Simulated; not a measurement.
## 2H-MoTe2 bilayer, 2H (AA'): gap against displacement field D/eps0, fitted and tested on a withheld row

System: 2H-MoTe2 bilayer, 2H (AA'), 4 Te and 2 Mo in the cell. Cell as run: a = 3.500, b = 3.500, c = 51.285 Å, angles 90.0, 90.0, 120.0°, 6 atoms. From the study “The 2H-MoTe2 bilayer (2H stacking) between two gates”.

Method: plane-wave DFT, PBE-D3(BJ), built-in PAW (set soft_1); response to a displacement field between two gates; PAW set soft_1. The program's warnings: xc potential rough in thin density. Spin-orbit coupling is left out, which matters for the bands of elements this heavy.

The smaller of the gaps on the path and on the k-mesh, counted as 0 under 0.03 eV.

Computed values, one withheld:

| displacement field D/eps0 (V/nm) | gap (eV) |
| --- | --- |
| -1.8095 | 0.8257 |
| 0 | ? |
| 0.90476 | 0.8305 |
| 1.8095 | 0.8257 |
| 2.7143 | 0.8179 |
| 3.619 | 0.8071 |

**Question.** What gap should the row at displacement field D/eps0 = 0 V/nm hold? Fit a suitable law to the other rows.

**Law.** A field shifts band edges to first order where they sit on different layers and to second order through mixing, so the gap is fitted as a parabola in the field. In symbols, E_g = c0 + c1 D + c2 D², with gap in eV.

**Fit.** Least squares on 5 rows gives c0 = 0.83197, c1 = 1.0630e-5 and c2 = -0.0019053.

```
displacement field D/eps0 (V/nm)  computed      fit  computed − fit
                         -1.8095    0.8257  0.82571        -0.00001
                         0.90476    0.8305  0.83042         0.00008
                          1.8095    0.8257  0.82575        -0.00005
                          2.7143    0.8179  0.81796        -0.00006
                           3.619    0.8071  0.80705         0.00005
```

The linear term is 1.1e-5 eV per V/nm and the quadratic one -0.00191 eV per (V/nm)².

**Prediction.** At displacement field D/eps0 = 0 V/nm the law predicts 0.83197 eV. The computed value is 0.8321 eV, 0.00013 above the prediction (under 0.1 % of it). The row lies between fitted rows, so this is an interpolation. The miss is 2.4 times the rms residual of the fit, 0.00005.

Measured cost of this study's runs, whether or not they are used above (PBE-D3(BJ), Te2Mo, 6 atoms, k-mesh 24×24×1, cutoff 420 eV), all on 4 threads of Arm Neoverse V2, shared host:

| run | runs | wall time |
| --- | --- | --- |
| SCF, bands and DOS | 3 | 96 to 100 s each |
| SCF and bands | 3 | 94 to 96 s each |

[Logs are printed without paths, hosts, clocks, repeated set-up lines and the standing remarks that a program may print on its own settings, such as how far it seeks lower states.]

[Hosts, paths, dates, database ids (printed as entryN), source tags and the programs' standing remarks are cut or masked in the printed files.]

[Maps of the electrostatic potential energy from the program leave out the sawtooth potential of an applied field or a dipole correction, so their vacuum need not be flat; planar profiles and work functions include it.]
